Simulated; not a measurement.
**2H-TiCl2 monolayer in a perpendicular field**

What dipole does a perpendicular field induce in the 2H-TiCl2 monolayer, and does the gap follow? A positive field points along +c.

Calculated with an electronic-structure code; plane-wave DFT, PBE-D3(BJ), built-in PAW, in the first sound run; inputs show where later runs differ.

## (1) The structure

The cell holds 3 atoms: 2 Cl and 1 Ti. Cell: a = 3.377 Å, b = 3.377 Å, c = 37.619 Å, α = 90.0°, β = 90.0°, γ = 120.0°. Vacuum lies along c.

## (2) Relaxing the slab

The starting cell is a guess, so the in-plane lattice and the atoms are relaxed first, with the slab cut off from its images along the normal.

File input.yaml:

```yaml
crystal:
  lattice:
    - [3.37656, 0.0, 0.0]
    - [-1.68828, 2.9241867374, 0.0]
    - [0.0, 0.0, 37.6185624536]
  atoms:
    - { symbol: Cl, position: [0.3333333333, 0.6666666667, 0.4558919555] }
    - { symbol: Ti, position: [0.0, 0.0, 0.5] }
    - { symbol: Cl, position: [0.3333333333, 0.6666666667, 0.5441080445] }
  periodic: [true, true, false]
kpoints:
  mp_grid: { grid: [12, 12, 1] }
hamiltonian:
  xc: pbe
  dispersion: d3bj
scf:
  occupations: { method: fermi_dirac, width: 0.05 }
  convergence: { dr2_threshold: 1.0e-09 }
relax:
  f_tol: 0.004
  max_steps: 90
  cell: {}
output:
  write_potential: true
  write_density: true
  volumetric_format: npy
```

Command:

```
$ dft run input.yaml --threads 2 --pin off --max-ram 3072MiB --backend cpu --events-out ev --progress --plain --runs-dir out
```

Numbers of over 12 decimals in the logs are rounded to 6 here.

The program printed:

```text
Warning: relax.cell: scf.convergence.dr2_threshold = 1e-9 eV is looser than the 1.69124510113e-10 eV advised for a relaxation that steers and ends on the stress (1e-10 eV for each atom of the cell: 3, times the square of relax.cell.stress_2d_tol = 0.05 N/m over 13.3 Å (the atoms' height at the walk's start and 5 Å past either face), 3.754e-2 GPa, over a crystal's default 0.05). What an SCF threshold leaves in a stress goes as its square root, and in the free energy as the threshold itself, and one threshold admits the most on a small cell: [figures from the program's tests cut] Set scf.convergence.dr2_threshold to 1.69124510113e-10 eV or tighter. [rest of the remark cut]
Engine: dft, x86_64-unknown-linux-gnu
Pseudopotentials: kind: paw
Pseudopotential: Cl, paw, valence charge 7, recommended cutoff 420 eV (normal), Cl.paw
Pseudopotential: Ti, paw, valence charge 12, recommended cutoff 420 eV (normal), Ti.paw
Functional definition: PBE
  parameter kappa = 0.804
  parameter beta = 0.066725
  exchange = pbe_x(kappa = kappa, mu = beta*pi^2/3)
  correlation = pbe_c(beta = beta)
Crystal: 3 atoms, lattice volume = 371.434 Å³
Basis set: ecut = 420 eV, 7301 PW (Γ), exchange–correlation on 48×48×512 points (8 copies of the dense FFT grid, shifted against one another)
Bands: 17, of which v1, the nominal top of the filled ones, is band 13 counted from 1 (12 counted from 0)
Symmetry: 12 space group operations
Space group: P-6m2 (ITA 187), of the structure as read, at distance tolerance 7.2e-5 Å
k-points: 19 of 144 (time reversal used)
Non-local potential: Cl, projectors of the file, l = 0: 2, l = 1: 2, l = 2: 2
Non-local potential: Ti, projectors of the file, l = 0: 3, l = 1: 2, l = 2: 3, l = 3: 1
PAW form: soft (Blöchl's): semilocal exchange-correlation on the pseudo side does not see the compensation charge
PAW one-centre angular grid: Cl, 110 points (default); XC on 64 Gauss nodes
PAW one-centre angular grid: Ti, 590 points (default); XC on 64 Gauss nodes
Initial density: superposition of atomic densities (neutral atoms: chi_scale 0, normalization atom), corrected by the library's trained network
Initial wavefunctions: pseudopotential atomic-orbital guess
Functional: x = pbe(κ = 0.804, μ = 0.219515), c = pbe(β = 0.066725)
SCF iter   1: F=—  HF=-4663.765261 eV  |F-HF|=—  |Δ(HF+E_count)|=         —  Δρ=1.76e-3  dr2=9.38e-3  ethr=1.77e-3  ⟨swp⟩=11.6  Hψ=2549  notcnv=0
preconditioner: auto → Resta (q_TF=auto, 1.751 Å⁻¹)  ε∞=1.9  [insulator: Δε(μ)=0.781 eV  Ē_g=8.479 eV  σ=0.050 eV  W_gap=1.00  n_scr=20 (ndim 8)  ℏωp=8.2 eV  f_vac=0.810  D(μ)=0.00/eV (n_scr^D=0)  ε∞_Penn≈1.9  vacuum switching on, ρ_ref=5.2e-3 e/Å³]
SCF iter   2: F=—  HF=-4663.767125 eV  |F-HF|=—  |Δ(HF+E_count)|=   1.86e-3  Δρ=9.69e-4  dr2=2.79e-3  ethr=3.61e-5  ⟨swp⟩=3.6  Hψ=946  notcnv=0
SCF iter   3: F=—  HF=-4663.768129 eV  |F-HF|=—  |Δ(HF+E_count)|=   1.00e-3  Δρ=6.08e-4  dr2=1.81e-3  ethr=1.07e-5  ⟨swp⟩=3.3  Hψ=732  notcnv=0
SCF iter   4: F=—  HF=-4663.768210 eV  |F-HF|=—  |Δ(HF+E_count)|=   8.05e-5  Δρ=1.64e-4  dr2=4.78e-5  ethr=6.96e-6  ⟨swp⟩=2.9  Hψ=502  notcnv=0
SCF iter   5: F=—  HF=-4663.768317 eV  |F-HF|=—  |Δ(HF+E_count)|=   1.07e-4  Δρ=3.17e-5  dr2=2.41e-6  ethr=1.84e-7  ⟨swp⟩=3.2  Hψ=682  notcnv=0
SCF iter   6: F=—  HF=-4663.768316 eV  |F-HF|=—  |Δ(HF+E_count)|=   8.29e-7  Δρ=8.16e-6  dr2=2.38e-7  ethr=9.29e-9  ⟨swp⟩=3.2  Hψ=650  notcnv=0
SCF iter   7: F=—  HF=-4663.768316 eV  |F-HF|=—  |Δ(HF+E_count)|=   1.98e-7  Δρ=1.45e-6  dr2=7.34e-9  ethr=9.15e-10  ⟨swp⟩=3.7  Hψ=707  notcnv=0
SCF iter   8: F=-4663.768316 eV  HF=-4663.768316 eV  |F-HF|=4.82e-9  |Δ(HF+E_count)|=   3.99e-8  Δρ=3.96e-7  dr2=3.99e-10  ethr=3.85e-12  ⟨swp⟩=11.9  Hψ=2528  notcnv=0
SCF 1 converged in 8 iterations: F = -4663.768316 eV  dr2 = 3.99e-10
  greatest PAW one-centre occupation: 0.999 electrons in one spin orbital (limit 2), on the Ti atom at site 1 (counted from 0), in its partial waves of l = 0
relax step   1: F+E_penalty+E_count = -4663.76831605 eV  Δ(F+E_penalty+E_count) = +0.000e0 eV  max|allowed force component| = 9.539e-1 eV/Å  Δτ_max = 0.0000 Å  P = -4.950 N/m  Ω = 371.434 Å³  fix = [c, alpha, beta]  reactions: c -0.000 N/m  (8 SCF iters, accepted)
Crystal: 3 atoms, lattice volume = 355.673 Å³
Basis set: ecut = 420 eV, 7061 PW (Γ), exchange–correlation on 48×48×512 points (8 copies of the dense FFT grid, shifted against one another)
Initial density: handed on by an earlier stage of this run
Initial wavefunctions: those handed on with the density
iter 1 solved again at ethr=8.65e-4 eV; its pass at ethr=3.10e-3 eV (dr2=2.25e-1 eV) is discarded
SCF iter   1: F=—  HF=-4663.994393 eV  |F-HF|=—  |Δ(HF+E_count)|=         —  Δρ=4.71e-3  dr2=2.28e-1  ethr=8.65e-4  ⟨swp⟩=2.0  Hψ=2827  notcnv=0
preconditioner: auto → Resta (q_TF=auto, 1.764 Å⁻¹)  ε∞=1.9  [insulator: Δε(μ)=1.070 eV  Ē_g=8.896 eV  σ=0.050 eV  W_gap=1.00  n_scr=20 (ndim 8)  ℏωp=8.4 eV  f_vac=0.817  D(μ)=0.00/eV (n_scr^D=0)  ε∞_Penn≈1.9  vacuum switching on, ρ_ref=5.7e-3 e/Å³]
SCF iter   2: F=—  HF=-4663.977096 eV  |F-HF|=—  |Δ(HF+E_count)|=   1.73e-2  Δρ=4.51e-3  dr2=1.24e-1  ethr=8.65e-4  ⟨swp⟩=2.9  Hψ=618  notcnv=0
SCF iter   3: F=—  HF=-4663.951862 eV  |F-HF|=—  |Δ(HF+E_count)|=   2.52e-2  Δρ=1.04e-3  dr2=2.68e-3  ethr=4.78e-4  ⟨swp⟩=3.6  Hψ=741  notcnv=0
SCF iter   4: F=—  HF=-4663.951906 eV  |F-HF|=—  |Δ(HF+E_count)|=   4.42e-5  Δρ=3.63e-4  dr2=4.32e-4  ethr=1.03e-5  ⟨swp⟩=3.0  Hψ=709  notcnv=0
SCF iter   5: F=—  HF=-4663.951875 eV  |F-HF|=—  |Δ(HF+E_count)|=   3.17e-5  Δρ=1.58e-4  dr2=8.79e-5  ethr=1.66e-6  ⟨swp⟩=2.7  Hψ=630  notcnv=0
SCF iter   6: F=—  HF=-4663.951855 eV  |F-HF|=—  |Δ(HF+E_count)|=   1.93e-5  Δρ=2.90e-5  dr2=2.83e-6  ethr=3.38e-7  ⟨swp⟩=2.6  Hψ=568  notcnv=0
SCF iter   7: F=—  HF=-4663.951863 eV  |F-HF|=—  |Δ(HF+E_count)|=   7.33e-6  Δρ=4.44e-6  dr2=4.47e-8  ethr=1.09e-8  ⟨swp⟩=3.1  Hψ=632  notcnv=0
SCF iter   8: F=—  HF=-4663.951863 eV  |F-HF|=—  |Δ(HF+E_count)|=   4.05e-8  Δρ=8.40e-7  dr2=2.27e-9  ethr=1.72e-10  ⟨swp⟩=3.4  Hψ=721  notcnv=0
SCF iter   9: F=-4663.951863 eV  HF=-4663.951863 eV  |F-HF|=1.42e-10  |Δ(HF+E_count)|=   2.73e-9  Δρ=1.37e-7  dr2=5.04e-11  ethr=3.85e-12  ⟨swp⟩=11.2  Hψ=2409  notcnv=0
SCF 2 converged in 9 iterations: F = -4663.951863 eV  dr2 = 5.04e-11
relax step   2: F+E_penalty+E_count = -4663.95186266 eV  Δ(F+E_penalty+E_count) = -1.835e-1 eV  max|allowed force component| = 1.779e-1 eV/Å  Δτ_max = 0.1082 Å  P = -1.713 N/m  Ω = 355.673 Å³  energy of the carried Pulay correction = +1.012e-4 eV  fix = [c, alpha, beta]  reactions: c -0.000 N/m  (9 SCF iters, accepted)
Crystal: 3 atoms, lattice volume = 341.629 Å³
Basis set: ecut = 420 eV, 6821 PW (Γ), exchange–correlation on 48×48×512 points (8 copies of the dense FFT grid, shifted against one another)
iter 1 solved again at ethr=3.42e-5 eV; its pass at ethr=3.10e-3 eV (dr2=8.88e-3 eV) is discarded
SCF iter   1: F=—  HF=-4663.980853 eV  |F-HF|=—  |Δ(HF+E_count)|=         —  Δρ=1.16e-3  dr2=9.35e-3  ethr=3.42e-5  ⟨swp⟩=3.1  Hψ=3073  notcnv=0
preconditioner: auto → Resta (q_TF=auto, 1.776 Å⁻¹)  ε∞=1.9  [insulator: Δε(μ)=0.957 eV  Ē_g=9.211 eV  σ=0.050 eV  W_gap=1.00  n_scr=20 (ndim 8)  ℏωp=8.5 eV  f_vac=0.814  D(μ)=0.00/eV (n_scr^D=0)  ε∞_Penn≈1.9  vacuum switching on, ρ_ref=6.2e-3 e/Å³]
SCF iter   2: F=—  HF=-4663.978638 eV  |F-HF|=—  |Δ(HF+E_count)|=   2.22e-3  Δρ=5.68e-4  dr2=9.70e-4  ethr=3.42e-5  ⟨swp⟩=2.0  Hψ=502  notcnv=0
SCF iter   3: F=—  HF=-4663.978583 eV  |F-HF|=—  |Δ(HF+E_count)|=   5.53e-5  Δρ=3.15e-4  dr2=5.34e-4  ethr=3.73e-6  ⟨swp⟩=3.8  Hψ=681  notcnv=0
SCF iter   4: F=—  HF=-4663.978511 eV  |F-HF|=—  |Δ(HF+E_count)|=   7.22e-5  Δρ=1.55e-4  dr2=9.27e-5  ethr=2.05e-6  ⟨swp⟩=2.5  Hψ=503  notcnv=0
SCF iter   5: F=—  HF=-4663.978519 eV  |F-HF|=—  |Δ(HF+E_count)|=   8.46e-6  Δρ=3.62e-5  dr2=4.71e-6  ethr=3.57e-7  ⟨swp⟩=2.8  Hψ=498  notcnv=0
SCF iter   6: F=—  HF=-4663.978523 eV  |F-HF|=—  |Δ(HF+E_count)|=   3.23e-6  Δρ=7.88e-6  dr2=1.61e-7  ethr=1.81e-8  ⟨swp⟩=3.3  Hψ=670  notcnv=0
SCF iter   7: F=—  HF=-4663.978525 eV  |F-HF|=—  |Δ(HF+E_count)|=   2.79e-6  Δρ=2.05e-6  dr2=9.52e-9  ethr=6.19e-10  ⟨swp⟩=3.1  Hψ=593  notcnv=0
SCF iter   8: F=-4663.978525 eV  HF=-4663.978525 eV  |F-HF|=2.01e-10  |Δ(HF+E_count)|=  7.89e-10  Δρ=4.43e-7  dr2=7.99e-10  ethr=3.85e-12  ⟨swp⟩=12.2  Hψ=2678  notcnv=0
SCF 3 converged in 8 iterations: F = -4663.978525 eV  dr2 = 7.99e-10
relax step   3: F+E_penalty+E_count = -4663.97852539 eV  Δ(F+E_penalty+E_count) = -2.666e-2 eV  max|allowed force component| = 2.782e-2 eV/Å  Δτ_max = 0.0322 Å  P = +0.055 N/m  Ω = 341.629 Å³  energy of the carried Pulay correction = +1.951e-4 eV  fix = [c, alpha, beta]  reactions: c +0.000 N/m  (8 SCF iters, accepted)
[...]
relax step   4: F+E_penalty+E_count = -4663.97859545 eV  Δ(F+E_penalty+E_count) = -7.006e-5 eV  max|allowed force component| = 5.298e-3 eV/Å  Δτ_max = 0.0030 Å  P = -0.019 N/m  Ω = 341.757 Å³  energy of the carried Pulay correction = +1.942e-4 eV  fix = [c, alpha, beta]  reactions: c -0.000 N/m  (7 SCF iters, accepted)
[...]
relax step   5: F+E_penalty+E_count = -4663.97859897 eV  Δ(F+E_penalty+E_count) = -3.520e-6 eV  max|allowed force component| = 1.724e-3 eV/Å  Δτ_max = 0.0005 Å  P = +0.007 N/m  Ω = 341.663 Å³  energy of the carried Pulay correction = +1.949e-4 eV  fix = [c, alpha, beta]  reactions: c +0.000 N/m  (7 SCF iters, accepted)
Initial wavefunctions: pseudopotential atomic-orbital guess (no wavefunctions were taken with the density)
iter 1 solved again at ethr=2.42e-7 eV; its pass at ethr=3.10e-3 eV (dr2=6.28e-5 eV) is discarded
SCF iter   1: F=—  HF=-4663.978279 eV  |F-HF|=—  |Δ(HF+E_count)|=         —  Δρ=2.60e-5  dr2=2.90e-7  ethr=2.42e-7  ⟨swp⟩=6.1  Hψ=4179  notcnv=0
preconditioner: auto → Resta (q_TF=auto, 1.776 Å⁻¹)  ε∞=1.9  [insulator: Δε(μ)=0.929 eV  Ē_g=9.198 eV  σ=0.050 eV  W_gap=1.00  n_scr=20 (ndim 8)  ℏωp=8.5 eV  f_vac=0.815  D(μ)=0.00/eV (n_scr^D=0)  ε∞_Penn≈1.9  vacuum switching on, ρ_ref=6.1e-3 e/Å³]
SCF iter   2: F=—  HF=-4663.978300 eV  |F-HF|=—  |Δ(HF+E_count)|=   2.09e-5  Δρ=1.29e-5  dr2=9.63e-8  ethr=1.12e-9  ⟨swp⟩=3.5  Hψ=770  notcnv=0
SCF iter   3: F=—  HF=-4663.978300 eV  |F-HF|=—  |Δ(HF+E_count)|=   1.24e-7  Δρ=4.85e-6  dr2=8.61e-8  ethr=3.70e-10  ⟨swp⟩=3.3  Hψ=607  notcnv=0
SCF iter   4: F=—  HF=-4663.978300 eV  |F-HF|=—  |Δ(HF+E_count)|=   1.15e-8  Δρ=1.47e-6  dr2=8.27e-9  ethr=3.31e-10  ⟨swp⟩=3.3  Hψ=634  notcnv=0
SCF iter   5: F=-4663.978300 eV  HF=-4663.978300 eV  |F-HF|=5.33e-10  |Δ(HF+E_count)|=  3.05e-10  Δρ=5.55e-7  dr2=3.05e-10  ethr=3.85e-12  ⟨swp⟩=11.4  Hψ=2939  notcnv=0
SCF 6 converged in 5 iterations: F = -4663.978300 eV  dr2 = 3.05e-10
relax step   6: F+E_penalty+E_count = -4663.97829977 eV  Δ(F+E_penalty+E_count) = +2.992e-4 eV  max|allowed force component| = 1.929e-3 eV/Å  Δτ_max = 0.0000 Å  P = +0.012 N/m  Ω = 341.663 Å³  fix = [c, alpha, beta]  reactions: c +0.000 N/m  stress off target by 1.19e-2 N/m on what of the cell is left free  SCF on the basis re-selected at this cell (its energy is not comparable with the rows above)  (5 SCF iters)
basis re-selected at this cell: Δ(F+E_penalty+E_count) = +2.992e-4 eV, ΔP = +0.005 N/m vs the last step (what re-selecting the basis moved, of the pressure what is left beyond the Pulay correction that the steps carried, after the strain that the cell walked since its last selection, with what the two solves' SCF thresholds leave and, on support functions, any second-order correction that the steps lacked; it is no m [...]
SCF converged after 5 iterations
Free energy (F): -4663.978300 eV
Harris-Foulkes:  -4663.978300 eV  (|F-HF|=5.33e-10)
Internal energy: -4663.978290 eV  (E = F + TS)
E sigma→0 (E₀):  -4663.978295 eV
Entropy (-TS):   -0.000010 eV (-0.003 meV/atom)
Fermi energy:    -3.797137 eV
--- Per-component energies (eV) ---
  E_band       = -561.825372
  E_kinetic    = 597.494581
  E_local      = -54878.903362  (includes V_loc(G=0)·N_el)
  E_nonlocal   = 65.776742
  E_hartree    = 27093.139243
  E_xc         = -312.847654
  E_vxc        = -367.667917  (∫ρ·V_xc dr)
  E_paw        = -2366.414254  (= ΣΔE_a)
  E_vpaw       = -164.804839  (= ΣTr[D̂ρ^β])
  E_aug_tail   = 0.000296  (compensation charges beyond the density's cutoff)
  E_ewald      = 25138.521692
  E_disp       = -0.745574  (pairwise vdW)
  E_smearing   = -0.000010  (= −TS)
  E_closure    = -0.000000  (closes the sum)
  Σ components = -4663.978300   (vs F -4663.978300, Δ=0.00e0)
--- Forces (eV/Å), atoms counted from 1 ---
  atom   1  Cl    -0.00000000    -0.00000000    -0.00192883
  atom   2  Ti     0.00000000     0.00000000    -0.00000000
  atom   3  Cl     0.00000000    -0.00000000     0.00192883
  max |Σ_I F_I| component: 7.59e-18 eV/Å
--- 2D stress c σ (N/m, compression-positive) ---
        0.011894       0.000000      -0.000000
       -0.000000       0.011894       0.000000
       -0.000000       0.000000       0.000000
  P = ½ c Tr σ = 0.0119 N/m
--- Band table (eV; the first three rows and the last of 19) ---
  k-point 0: bands = [... 9 lower, -8.2632, -7.8812, -7.8812, -4.4672, -3.1750, -3.1750, -2.8806, -2.8806]
  k-point 1: bands = [... 9 lower, -8.2716, -8.0992, -7.9782, -4.4880, -3.2240, -3.1519, -2.8899, -2.7915]
  k-point 2: bands = [... 9 lower, -8.5741, -8.2995, -8.2226, -4.6046, -3.2404, -3.0645, -2.8342, -2.5769]
  k-point 18: bands = [... 9 lower, -10.1570, -9.9282, -8.8467, -4.2076, -2.9163, -2.3919, -2.0772, -1.6335]
  the weakly bound empty levels are not read free of the cell's end (no_gap_told)
--- Relaxed structure (5 steps of the walk, 5 accepted, 1 SCFs on fresh bases) ---
  F+E_penalty+E_count = -4663.97829977 eV   max|allowed force component| = 1.929e-3 eV/Å   (the final SCF, on the basis selected at the relaxed cell)
  cell:  # Å, volume = 341.6632 Å³
    - [3.238416, -7.668515723322521e-18, 0]
    - [-1.619208, 2.804551, 0]
    - [0, 0, 37.6185624536]
  atoms:
    - { symbol: Cl, position: [0.333333, 0.666667, 0.457846] }
    - { symbol: Ti, position: [0, -2.878355989888597e-17, 0.500000] }
    - { symbol: Cl, position: [0.333333, 0.666667, 0.542154] }
```

Elapsed: 18 s, on 2 threads of Intel Xeon 6975P-C (Granite Rapids), shared host; peak memory 0.73 GiB.

The steps of the relaxation:

```tsv
step	energy less that of the first step (eV)	largest force component (eV/Å)	volume (Å³)
1	0.0000	0.9539	371.43
2	-0.1835	0.1779	355.67
3	-0.2102	0.0278	341.63
4	-0.2103	0.0053	341.76
5	-0.2103	0.0017	341.66
6*	-0.2100	0.0019	341.66
```

Relaxation steps marked * repeat the geometry before them on a plane-wave basis chosen anew for their cell, so energy and pressure can jump there.

Forces are held to the 12 operations that the run works with; a distortion that breaks them can't arise in this run.

```tsv
cell as run	before	after	change
a (Å)	3.377	3.238	-4.1 %
b (Å)	3.377	3.238	-4.1 %
```

The atoms that moved most (Å, along periodic axes as changes of fractional coordinates times the final cell, across vacuum about the mean position):

```tsv
atom	dx	dy	dz	length
Cl3	0.000	0.000	-0.074	0.074
Cl1	0.000	0.000	0.074	0.074
```

Final coordinates:

```xyz
3
Lattice="3.2384 0.0000 0.0000 -1.6192 2.8046 0.0000 0.0000 0.0000 37.6186" Properties=species:S:1:pos:R:3
Cl    0.0000    1.8697   17.2235
Ti    0.0000    0.0000   18.8093
Cl    0.0000    1.8697   20.3950
```

The lattice constant a goes from 3.377 to 3.238 Å.

[end of part 1 of 3]

[Logs are printed without paths, hosts, clocks, repeated set-up lines and the standing remarks that a program may print on its own settings, such as how far it seeks lower states.]

[Hosts, paths, dates, database ids (printed as entryN), source tags and the programs' standing remarks are cut or masked in the printed files.]

[Maps of the electrostatic potential energy from the program leave out the sawtooth potential of an applied field or a dipole correction, so their vacuum need not be flat; planar profiles and work functions include it.]
